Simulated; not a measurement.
# Scatterers in a linear Mg-H chain, part 2 of 4

Aim: how strongly do single defects scatter electrons in this chain?

DFT PBE, plane waves, PAW; relaxation of a chain's period (the session's first sound run).

So far. Step 2 (The relaxed wire): The cell's length comes to 4.023 Å with no moment. That is +21 % against the start, more than a small adjustment.

### 3. The perfect wire

This step: DFT PBE, plane waves, PAW; channels and complex bands of a perfect chain.

At the relaxed period the Bloch states of the perfect chain are found at each energy: those that move forward count the open channels, and those that decay describe how a disturbance dies away inside the wire itself. An energy step of 0.035 eV is under the 0.039 eV that the program asks for its thermal average at 300 K.

File input.yaml:

```yaml
crystal:
  lattice:
    - [7.5, 0.0, 0.0]
    - [0.0, 7.5, 0.0]
    - [0.0, 0.0, 4.0226102247]
  atoms:
    - { symbol: Mg, position: [0.5, 0.5, 0.0] }
    - { symbol: H, position: [0.5, 0.5, 0.5] }
kpoints:
  mp_grid: { grid: [1, 1, 20] }
scf:
  occupations: { method: fermi_dirac, width: 0.05 }
hamiltonian:
  xc: pbe
output:
  transmission:
    e_range: [-2, 2]
    de: 0.035
    kmesh: [1, 1]
    reduced_basis: true
    leads: [[0, 0]]
```

Command:

```bash
$ dft run input.yaml --threads 4 --pin off --max-ram 8192MiB --backend cpu --events-out ev --progress --plain --runs-dir out
```

Numbers of over 12 decimals in the logs are rounded to 6 here.

What it wrote:

```text
[...]
Crystal: 2 atoms, lattice volume = 226.272 Å³
Basis set: ecut = 420 eV, 4437 PW (Γ)
Bands: 10, of which v1, the nominal top of the filled ones, is band 6 counted from 1 (5 counted from 0)
Symmetry: 16 space group operations
[...]
k-points: 11 of 20
[...]
SCF iter   1: F=—  HF=-1938.003662 eV  |F-HF|=—  |Δ(HF+E_count)|=         —  Δρ=1.81e-3  dr2=2.26e-2  ethr=1.77e-3  ⟨swp⟩=6.6  Hψ=800  notcnv=0
[...]
SCF iter   6: F=-1938.009630 eV  HF=-1938.009630 eV  |F-HF|=2.07e-9  |Δ(HF+E_count)|=   2.82e-7  Δρ=1.35e-6  dr2=2.51e-9  ethr=9.09e-10  ⟨swp⟩=4.4  Hψ=446  notcnv=0
SCF 1 converged in 6 iterations: F = -1938.009630 eV  dr2 = 2.51e-9
[...]
transmission: 5 of 30 steps passed
transmission: 10 of 30 steps passed
[...]
transmission: 30 of 30 steps passed
SCF converged after 6 iterations
Free energy (F): -1938.009630 eV
[...]
Internal energy: -1938.002520 eV  (E = F + TS)
E sigma→0 (E₀):  -1938.006075 eV
Entropy (-TS):   -0.007110 eV (-3.555 meV/atom)
Fermi energy:    -1.368697 eV
[...]
--- Band table (eV; the first three rows and the last of 11) ---
[...]
--- Transmission ---
  basis      : 497 plane waves across, 5 finite elements along
  points     : 1, standing for a mesh of 1 x 1
  filling    : by the input's occupations and mesh, since the crystals that have channels conduct as metals do. If one of these is a semiconductor, that mesh has misplaced its level
  energies   : 115 from -2.000000 to 1.990000 eV about the Fermi level, 0.035000 eV apart; the leads are filled to 0.000000 eV, and channels, transmission and decay are at -0.005000 eV
  crystal 0  : Mg1H1, at the sites [0, 0], period 4.0226 Å: whole cells are its period
    offset         : up to 0.0000 Å between an atom of the period and one for which it stands
    filled         : 0.5 meV over the level at which it is neutral
    channels       : 1.000000e0 a spin
    conductance    : 1.3774e14 S/m² at 300 K; may be off by some 0.0 % by where its bands' edges are placed, 0.0 % from the distance to neutral
```

Run time: 2.5 s. Hardware: 4 threads of AMD EPYC 9R45, shared host; peak memory 0.48 GiB.

This step gave:

```
energy at zero smearing                                  : -1938.0061 eV
channels at the energy nearest the Fermi level, one spin : 1
conductance of the lead as this run defines it           : 1.0000 G₀
band gap                                                 : 0 eV
```

The open channels of the lead, one spin by energy, zero at the Fermi level:

energy (eV), open channels of the lead, one spin and a bar:
```
   -1.300       0.00 
   -1.195       1.00 ###############
   -1.090       1.00 ###############
   -0.985       1.00 ###############
   -0.915       1.00 ###############
   -0.810       1.00 ###############
   -0.705       1.00 ###############
   -0.600       1.00 ###############
   -0.495       1.00 ###############
   -0.390       1.00 ###############
   -0.285       1.00 ###############
   -0.215       1.00 ###############
   -0.110       1.00 ###############
   -0.005       1.00 ###############
    0.100       1.00 ###############
    0.205       1.00 ###############
    0.310       1.00 ###############
    0.415       1.00 ###############
    0.485       1.00 ###############
    0.590       1.00 ###############
    0.695       1.00 ###############
    0.800       0.00 
    0.905       2.00 ##############################
    1.010       2.00 ##############################
    1.115       2.00 ##############################
    1.185       2.00 ##############################
    1.290       2.00 ##############################
    1.395       2.00 ##############################
    1.500       2.00 ##############################
    1.605       2.00 ##############################
    1.710       2.00 ##############################
    1.815       2.00 ##############################
    1.885       2.00 ##############################
```

The slowest values at each energy, most degenerate partners merged, listed up to 1.5 1/Å. Im kz of the slowest decaying states against energy, zero at the Fermi level:

| energy (eV) | decay 1 (Å⁻¹) | decay 2 (Å⁻¹) | decay 3 (Å⁻¹) | decay 4 (Å⁻¹) |
| --- | --- | --- | --- | --- |
| -2.0000 | 0.221 | 0.894 | 0.943 | 1.14 |
| -1.7550 | 0.186 | 0.856 | 0.908 | 1.11 |
| -1.5100 | 0.134 | 0.816 | 0.872 | 1.08 |
| -1.2650 | 0.773 | 0.834 | 1.05 | 1.26 |
| -0.9850 | 0.722 | 0.787 | 1.01 | 1.23 |
| -0.7400 | 0.673 | 0.744 | 0.980 | 1.20 |
| -0.4950 | 0.620 | 0.698 | 0.947 | 1.18 |
| -0.2500 | 0.563 | 0.647 | 0.912 | 1.15 |
| -0.0050 | 0.499 | 0.591 | 0.876 | 1.12 |
| 0.2400 | 0.424 | 0.527 | 0.838 | 1.09 |
| 0.4850 | 0.333 | 0.447 | 0.798 | 1.06 |
| 0.7650 | 0.0971 | 0.177 | 0.279 | 0.751 |
| 1.0100 | 0.245 | 0.706 | 0.992 | 1.04 |
| 1.2550 | 0.248 | 0.659 | 0.959 | 1.01 |
| 1.5000 | 0.236 | 0.608 | 0.925 | 0.974 |
| 1.7450 | 0.213 | 0.552 | 0.889 | 0.940 |

By hand: the program gives 1.3774 × 10^14 S/m² over the cell's cross-section of 56.25 Å² = 5.625 × 10^-19 m², so one cell conducts 7.748 × 10^-5 S. Divided by G0 = 2e²/h = 7.748 × 10^-5 S this is 1.000 G0, a resistance of 12.9 kΩ.

At the computed energy nearest the Fermi level there are 1 channel a spin, and the thermal average gives 1.000 G₀.

### 4. Relaxing the junction

This step: DFT PBE, plane waves, PAW; relaxation of a junction in a chain, ends held.

System of this step: linear Mg-H chain, two Mg replaced by Ir, 2 periods apart. The cell holds 18 atoms: 7 Mg, 9 H and 2 Ir. Cell: a = 7.500 Å, b = 7.500 Å, c = 36.203 Å, α = 90.0°, β = 90.0°, γ = 90.0°. Regions: held atoms, 12 atoms (6 Mg and 6 H); free atoms, 6 atoms (2 Ir, 3 H and 1 Mg). Vacuum lies along a and b. The structure's axis is c.

6 atoms at the defect are free to relax, while 12 stay where the perfect chain has them, so that the ends still repeat as a lead.

File input.yaml:

```yaml
crystal:
  lattice:
    - [7.5, 0.0, 0.0]
    - [0.0, 7.5, 0.0]
    - [0.0, 0.0, 36.2034920225]
  atoms:
    - { symbol: Mg, position: [0.5, 0.5, 0.0] }
    - { symbol: H, position: [0.5, 0.5, 0.055555556] }
    - { symbol: Mg, position: [0.5, 0.5, 0.111111111] }
    - { symbol: H, position: [0.5, 0.5, 0.166666667] }
    - { symbol: Mg, position: [0.5, 0.5, 0.222222222] }
    - { symbol: H, position: [0.5, 0.5, 0.277777778] }
    - { symbol: Ir, position: [0.5, 0.5, 0.333333333], spin: 1.0 }
    - { symbol: H, position: [0.5, 0.5, 0.388888889] }
    - { symbol: Mg, position: [0.5, 0.5, 0.444444444] }
    - { symbol: H, position: [0.5, 0.5, 0.5] }
    - { symbol: Ir, position: [0.5, 0.5, 0.555555556], spin: 1.0 }
    - { symbol: H, position: [0.5, 0.5, 0.611111111] }
    - { symbol: Mg, position: [0.5, 0.5, 0.666666667] }
    - { symbol: H, position: [0.5, 0.5, 0.722222222] }
    - { symbol: Mg, position: [0.5, 0.5, 0.777777778] }
    - { symbol: H, position: [0.5, 0.5, 0.833333333] }
    - { symbol: Mg, position: [0.5, 0.5, 0.888888889] }
    - { symbol: H, position: [0.5, 0.5, 0.944444444] }
magnetization:
  spin_polarized: true
kpoints:
  mp_grid: { grid: [1, 1, 2] }
scf:
  occupations: { method: fermi_dirac, width: 0.05 }
hamiltonian:
  xc: pbe
relax:
  constraints: [{ sites: [0, 1, 2, 3, 4, 5, 12, 13, 14, 15, 16, 17] }]
  f_tol: 0.03
  max_steps: 40
```

What it wrote:

```text
Warning: crystal.symmetry: narrowed to the stabiliser of the relax constraints — unitary ops 16 → 8; lowered at sites 5, 11 (the operations that carried what is held of a site onto what its image site leaves free; the constrained walk keeps no symmetry that its constraints do not admit)
[...]
Crystal: 18 atoms, lattice volume = 2036.446 Å³
Basis set: ecut = 420 eV, 39865 PW (Γ), exchange–correlation on 108×108×486 points (8 copies of the dense FFT grid, shifted against one another)
Bands: 76, of which v1, the nominal top of the filled ones, is band 57 counted from 1 (56 counted from 0)
Symmetry: 8 space group operations
k-points: 2
[...]
Starting moments: Σ|m| = 2 μB on 2 of 18 sites
[...]
SCF iter   1: F=—  HF=-37462.468923 eV  |F-HF|=—  |Δ(HF+E_count)|=         —  Δρ=1.49e-2 (↑1.31e-2 ↓1.49e-2)  dr2=9.42e1  dr2_m=1.07e-1  M=1.507 μB ∫|m|=1.646 μB  β_m=0.30  ethr=3.10e-3  ⟨swp⟩=7.5  Hψ=1251  notcnv=0  defer=5
[...]
SCF iter   2: F=—  HF=-37460.156692 eV  |F-HF|=—  |Δ(HF+E_count)|=    2.31e0  Δρ=9.71e-3 (↑9.71e-3 ↓9.47e-3)  dr2=5.09e1  dr2_m=1.04e-1  M=1.783 μB ∫|m|=1.894 μB  β_m=0.64  ethr=3.10e-3  ⟨swp⟩=5.5  Hψ=515  notcnv=0  defer=32
[...]
spin=Collinear: Resta preconditioning applied to the charge; magnetization (m = ρ↑ − ρ↓) channel mixes plain (no charge-response kernel on spin).
SCF iter   3: F=—  HF=-37461.194608 eV  |F-HF|=—  |Δ(HF+E_count)|=    1.04e0  Δρ=1.20e-2 (↑6.36e-3 ↓1.20e-2)  dr2=2.09e2  dr2_m=3.88e-1  M=3.706 μB ∫|m|=3.824 μB  β_m=0.40  ethr=3.10e-3  ⟨swp⟩=10.0  Hψ=1323  notcnv=0  defer=31  recentre
[...]
SCF iter  34: F=-37457.720812 eV  HF=-37457.720825 eV  |F-HF|=1.26e-5  |Δ(HF+E_count)|=   3.50e-6  Δρ=1.15e-5 (↑2.55e-6 ↓1.15e-5)  dr2=1.41e-5  dr2_m=7.77e-7  M=3.784 μB ∫|m|=3.899 μB  ethr=1.38e-8  ⟨swp⟩=1.2  Hψ=632  notcnv=0
SCF 1 converged in 34 iterations: F = -37457.720812 eV  dr2 = 1.41e-5
[...]
relax step   1: F+E_penalty+E_count = -37457.72081195 eV  Δ(F+E_penalty+E_count) = +0.000e0 eV  max|allowed force component| = 1.405e0 eV/Å  Δτ_max = 0.0000 Å  (34 SCF iters, dr2 threshold 2.25e-5 eV, accepted)
[...]
SCF iter   1: F=—  HF=-37458.299997 eV  |F-HF|=—  |Δ(HF+E_count)|=         —  Δρ=2.45e-3 (↑1.56e-3 ↓2.45e-3)  dr2=3.72e-1  dr2_m=1.24e-2  M=3.852 μB ∫|m|=3.965 μB  β_m=0.30  ethr=2.76e-4  ⟨swp⟩=1.0  Hψ=904  notcnv=0  defer=24
eigensolver tolerance schedule calibrated: the retry pair's looser diagonalisation under-reported the residual by θ = 0.16 (0.15/decade); ethr = c·dr2/N_el runs at the constant in force after the calibration composes with the one it found (an armed cap, an earlier calibration), c = 4.2e-2
[...]
SCF iter   2: F=—  HF=-37458.274359 eV  |F-HF|=—  |Δ(HF+E_count)|=   2.56e-2  Δρ=1.67e-3 (↑1.07e-3 ↓1.67e-3)  dr2=1.90e-1  dr2_m=6.28e-3  M=3.855 μB ∫|m|=3.970 μB  β_m=0.59  ethr=1.38e-4  ⟨swp⟩=2.0  Hψ=337  notcnv=0  defer=24
[...]
SCF iter   6: F=-37458.258504 eV  HF=-37458.258538 eV  |F-HF|=3.49e-5  |Δ(HF+E_count)|=   8.48e-6  Δρ=1.80e-5 (↑1.02e-5 ↓1.80e-5)  dr2=4.21e-5  dr2_m=1.61e-6  M=3.883 μB ∫|m|=4.005 μB  ethr=3.70e-8  ⟨swp⟩=2.2  Hψ=972  notcnv=0
SCF 2 converged in 6 iterations: F = -37458.258504 eV  dr2 = 4.21e-5
[...]
relax step   2: F+E_penalty+E_count = -37458.25850352 eV  Δ(F+E_penalty+E_count) = -5.377e-1 eV  max|allowed force component| = 1.011e0 eV/Å  Δτ_max = 0.1950 Å  (6 SCF iters, dr2 threshold 1.00e-4 eV, accepted)
SCF iter   1: F=—  HF=-37458.538658 eV  |F-HF|=—  |Δ(HF+E_count)|=         —  Δρ=1.84e-3 (↑1.36e-3 ↓1.84e-3)  dr2=3.41e-1  dr2_m=4.94e-3  M=3.950 μB ∫|m|=4.071 μB  β_m=0.30  ethr=2.07e-3  ⟨swp⟩=2.5  Hψ=508  notcnv=0  defer=24
[...]
SCF iter   8: F=-37458.497515 eV  HF=-37458.497523 eV  |F-HF|=7.33e-6  |Δ(HF+E_count)|=   1.08e-6  Δρ=1.24e-5 (↑2.04e-6 ↓1.24e-5)  dr2=8.49e-6  dr2_m=8.44e-7  M=3.948 μB ∫|m|=4.093 μB  ethr=3.83e-8  ⟨swp⟩=2.0  Hψ=675  notcnv=0
SCF 3 converged in 8 iterations: F = -37458.497515 eV  dr2 = 8.49e-6
relax step   3: F+E_penalty+E_count = -37458.49751547 eV  Δ(F+E_penalty+E_count) = -2.390e-1 eV  max|allowed force component| = 5.526e-1 eV/Å  Δτ_max = 0.1949 Å  (8 SCF iters, dr2 threshold 6.39e-5 eV, accepted)
[... from here on, the SCF cycles and remarks between the steps are left out ...]
relax step   4: F+E_penalty+E_count = -37458.59322107 eV  Δ(F+E_penalty+E_count) = -9.571e-2 eV  max|allowed force component| = 3.717e-1 eV/Å  Δτ_max = 0.1957 Å  (8 SCF iters, dr2 threshold 9.12e-5 eV, accepted)
relax step   5: F+E_penalty+E_count = -37458.64264043 eV  Δ(F+E_penalty+E_count) = -4.942e-2 eV  max|allowed force component| = 1.775e-1 eV/Å  Δτ_max = 0.1935 Å  (15 SCF iters, dr2 threshold 4.13e-5 eV, accepted)
relax step   6: F+E_penalty+E_count = -37458.69734543 eV  Δ(F+E_penalty+E_count) = -5.471e-2 eV  max|allowed force component| = 1.745e-1 eV/Å  Δτ_max = 0.1958 Å  (19 SCF iters, dr2 threshold 7.18e-6 eV, accepted)
relax step   7: F+E_penalty+E_count = -37458.76945386 eV  Δ(F+E_penalty+E_count) = -7.211e-2 eV  max|allowed force component| = 2.031e-1 eV/Å  Δτ_max = 0.1976 Å  (20 SCF iters, dr2 threshold 6.95e-6 eV, accepted)
relax step   8: F+E_penalty+E_count = -37458.85799101 eV  Δ(F+E_penalty+E_count) = -8.854e-2 eV  max|allowed force component| = 1.981e-1 eV/Å  Δτ_max = 0.1951 Å  (17 SCF iters, dr2 threshold 3.99e-5 eV, accepted)
relax step   9: F+E_penalty+E_count = -37458.93981827 eV  Δ(F+E_penalty+E_count) = -8.183e-2 eV  max|allowed force component| = 2.263e-1 eV/Å  Δτ_max = 0.1983 Å  (18 SCF iters, dr2 threshold 3.73e-5 eV, accepted)
relax step  10: F+E_penalty+E_count = -37458.97468615 eV  Δ(F+E_penalty+E_count) = -3.487e-2 eV  max|allowed force component| = 1.661e-1 eV/Å  Δτ_max = 0.2000 Å  (16 SCF iters, dr2 threshold 4.87e-5 eV, accepted)
relax step  11: F+E_penalty+E_count = -37458.97700213 eV  Δ(F+E_penalty+E_count) = -2.316e-3 eV  max|allowed force component| = 5.552e-2 eV/Å  Δτ_max = 0.0738 Å  (14 SCF iters, dr2 threshold 1.49e-5 eV, accepted)
SCF iter   1: F=—  HF=-37458.977425 eV  |F-HF|=—  |Δ(HF+E_count)|=         —  Δρ=4.21e-4 (↑2.04e-4 ↓4.21e-4)  dr2=2.38e-3  dr2_m=6.21e-4  M=3.970 μB ∫|m|=4.452 μB  β_m=0.65  ethr=2.15e-5  ⟨swp⟩=2.0  Hψ=520  notcnv=0  defer=24
[...]
SCF iter  15: F=-37458.977645 eV  HF=-37458.977645 eV  |F-HF|=9.41e-9  |Δ(HF+E_count)|=   5.68e-9  Δρ=5.92e-7 (↑2.91e-7 ↓5.92e-7)  dr2=1.37e-8  dr2_m=2.57e-9  M=3.976 μB ∫|m|=4.457 μB  ethr=1.15e-11  ⟨swp⟩=1.0  Hψ=710  notcnv=0
SCF 12 converged in 15 iterations: F = -37458.977645 eV  dr2 = 1.37e-8
relax step  12: F+E_penalty+E_count = -37458.97764457 eV  Δ(F+E_penalty+E_count) = -6.424e-4 eV  max|allowed force component| = 2.595e-3 eV/Å  Δτ_max = 0.0170 Å  (15 SCF iters, accepted)
an SCF from ferrimagnetic starting moments (0.00, 0.00, 0.00, 0.00, 0.00, 0.00, -1.42, 0.00, 0.00, 0.00, 1.07, 0.00, 0.00, 0.00, 0.00, 0.00, 0.00, 0.00 Bohr magnetons, atom by atom) was not made, so that it is not known whether that order lies lower: the deck asks for what bars it, or types moments that do (magnetization.spin_polarized, in the input reference, names some of the keys), or the run goes by scf.lower_state_search: light, the default, which as a rule tries one only behind a close that has lost an order of both signs, or on which an open d or half-filled 4f shell of a PAW file has lost a moment that was set nearer to Hund's than to what is left; [rest of the remark cut]
SCF converged after 15 iterations
Magnetization: 3.9756 μB (58.4878 up, 54.5122 down)
Absolute magnetization: 4.4575 μB (∫|ρ↑−ρ↓|, with the PAW one-centre terms)
[...]
Per-site moments (μB) at R_I (Å): [(-0.00120007, 0.829663), (-8.860778810563589e-5, 0.829663), (0.00126974, 0.829663), (-0.000259925, 0.829663), (-0.0048481, 0.829663), (-0.012782, 0.705124), (0.617853, 0.679464), (-0.011736, 0.679464), (0.043281, 0.747545), (0.019630, 0.675569), (0.458843, 0.672802), (0.000267874, 0.672802), (-0.00213931, 0.708639), (-0.00459006, 0.829663), (0.000998053, 0.829663), (0.00230516, 0.829663), (-0.000549563, 0.829663), (-0.0013608, 0.829663)]
Free energy (F): -37458.977645 eV
[...]
Internal energy: -37458.855992 eV  (E = F + TS)
E sigma→0 (E₀):  -37458.916818 eV
Entropy (-TS):   -0.121652 eV (-6.758 meV/atom)
Fermi energy:    -1.937299 eV
[...]
--- Forces (eV/Å), atoms counted from 1 ---
  atom   1  Mg    -0.00000000     0.00000000     0.08985560
  atom   2  H      0.00000000     0.00000000    -0.11474525
  atom   3  Mg    -0.00000000     0.00000000    -0.13342331
  atom   4  H      0.00000000     0.00000000     0.48759329
  atom   5  Mg    -0.00000000     0.00000000     0.77632788
  atom   6  H      0.00000000     0.00000000    -0.97161666
  atom   7  Ir    -0.00000000     0.00000000    -0.00036114
  atom   8  H      0.00000000     0.00000000     0.00041195
  atom   9  Mg     0.00000000     0.00000000    -0.00236897
  atom  10  H      0.00000000     0.00000000    -0.00178060
  atom  11  Ir     0.00000000     0.00000000    -0.00036227
  atom  12  H      0.00000000     0.00000000    -0.00259510
  atom  13  Mg    -0.00000000     0.00000000     0.33753209
  atom  14  H     -0.00000000     0.00000000    -0.67908140
  atom  15  Mg     0.00000000     0.00000000     0.14443290
  atom  16  H     -0.00000000     0.00000000     0.18499643
  atom  17  Mg     0.00000000     0.00000000    -0.08598567
  atom  18  H     -0.00000000     0.00000000    -0.02883395
  max |Σ_I F_I| component: 4.18e-6 eV/Å
--- Relaxed structure (12 steps of the walk, 12 accepted, 0 SCFs on fresh bases) ---
  F+E_penalty+E_count = -37458.97764457 eV   max|allowed force component| = 2.595e-3 eV/Å
  atoms:
    - { symbol: Mg, position: [0.5, 0.5, -5.555553914281407e-11] }
    - { symbol: H, position: [0.5, 0.5, 0.055556] }
    - { symbol: Mg, position: [0.5, 0.5, 0.111111] }
    - { symbol: H, position: [0.5, 0.5, 0.166667] }
    - { symbol: Mg, position: [0.5, 0.5, 0.222222] }
    - { symbol: H, position: [0.5, 0.5, 0.277778] }
    - { symbol: Ir, position: [0.5, 0.5, 0.324994] }
    - { symbol: H, position: [0.5, 0.5, 0.370492] }
    - { symbol: Mg, position: [0.5, 0.5, 0.478869] }
    - { symbol: H, position: [0.5, 0.5, 0.528926] }
    - { symbol: Ir, position: [0.5, 0.5, 0.574163] }
    - { symbol: H, position: [0.5, 0.5, 0.619215] }
    - { symbol: Mg, position: [0.5, 0.5, 0.666667] }
    - { symbol: H, position: [0.5, 0.5, 0.722222] }
    - { symbol: Mg, position: [0.5, 0.5, 0.777778] }
    - { symbol: H, position: [0.5, 0.5, 0.833333] }
    - { symbol: Mg, position: [0.5, 0.5, 0.888889] }
    - { symbol: H, position: [0.5, 0.5, 0.944444] }
```

Elapsed: 67 s, on 4 threads; peak memory 3.1 GiB; 4.1 min of CPU time.

Relaxation path:

| step | energy less that of the first step (eV) | largest force component (eV/Å) |
| --- | --- | --- |
| 1 | 0.0000 | 1.4052 |
| 2 | -0.5377 | 1.0109 |
| 3 | -0.7767 | 0.5526 |
| 4 | -0.8724 | 0.3717 |
| 5 | -0.9218 | 0.1775 |
| 6 | -0.9765 | 0.1745 |
| 7 | -1.0486 | 0.2031 |
| 8 | -1.1372 | 0.1981 |
| 9 | -1.2190 | 0.2263 |
| 10 | -1.2539 | 0.1661 |
| 11 | -1.2562 | 0.0555 |
| 12 | -1.2568 | 0.0026 |

The atoms that moved most (Å):

| atom | dx | dy | dz | length |
| --- | --- | --- | --- | --- |
| Mg9 | 0.000 | 0.000 | 1.246 | 1.246 |
| H10 | 0.000 | 0.000 | 1.047 | 1.047 |
| Ir11 | 0.000 | 0.000 | 0.674 | 0.674 |
| H8 | 0.000 | 0.000 | -0.666 | 0.666 |
| Ir7 | 0.000 | 0.000 | -0.302 | 0.302 |
| H12 | 0.000 | 0.000 | 0.293 | 0.293 |

The relaxed structure:

```cif
data_structure
_symmetry_space_group_name_H-M 'P 1'
_symmetry_Int_Tables_number 1
_cell_length_a 7.5000
_cell_length_b 7.5000
_cell_length_c 36.2035
_cell_angle_alpha 90.000
_cell_angle_beta 90.000
_cell_angle_gamma 90.000
_cell_volume 2036.45
loop_
_atom_site_label
_atom_site_type_symbol
_atom_site_fract_x
_atom_site_fract_y
_atom_site_fract_z
_atom_site_occupancy
Mg1 Mg 0.50000 0.50000 0.00000 1
H2 H 0.50000 0.50000 0.05556 1
Mg3 Mg 0.50000 0.50000 0.11111 1
H4 H 0.50000 0.50000 0.16667 1
Mg5 Mg 0.50000 0.50000 0.22222 1
H6 H 0.50000 0.50000 0.27778 1
Ir7 Ir 0.50000 0.50000 0.32499 1
H8 H 0.50000 0.50000 0.37049 1
Mg9 Mg 0.50000 0.50000 0.47887 1
H10 H 0.50000 0.50000 0.52893 1
Ir11 Ir 0.50000 0.50000 0.57416 1
H12 H 0.50000 0.50000 0.61922 1
Mg13 Mg 0.50000 0.50000 0.66667 1
H14 H 0.50000 0.50000 0.72222 1
Mg15 Mg 0.50000 0.50000 0.77778 1
H16 H 0.50000 0.50000 0.83333 1
Mg17 Mg 0.50000 0.50000 0.88889 1
H18 H 0.50000 0.50000 0.94444 1
```

Numbers from this step:

```
energy at zero smearing : -37458.9168 eV
total moment            : 3.976 μB
absolute moment         : 4.458 μB
```

Site moment by atom:

| atom | site moment (μB) |
| --- | --- |
| Mg1 | -0.001 |
| H2 | 0.000 |
| Mg3 | 0.001 |
| H4 | 0.000 |
| Mg5 | -0.005 |
| H6 | -0.013 |
| Ir7 | 0.618 |
| H8 | -0.012 |
| Mg9 | 0.043 |
| H10 | 0.020 |
| Ir11 | 0.459 |
| H12 | 0.000 |
| Mg13 | -0.002 |
| H14 | -0.005 |
| Mg15 | 0.001 |
| H16 | 0.002 |
| Mg17 | -0.001 |
| H18 | -0.001 |

The largest force component on a free atom ends at 0.003 eV/Å, under the limit of 0.03. The first Ir ends nearest to H at 1.65 Å and H at 1.71 Å; its sphere holds +0.62 μB. 1 atom of the wire itself, hydrogen apart, moved by over 0.45 Å, up to 1.25 Å.

(Continued in part 3 of 4.)

[Logs are printed without paths, hosts, clocks, repeated set-up lines and the standing remarks that a program may print on its own settings, such as how far it seeks lower states.]

[Hosts, paths, dates, database ids (printed as entryN), source tags and the programs' standing remarks are cut or masked in the printed files.]
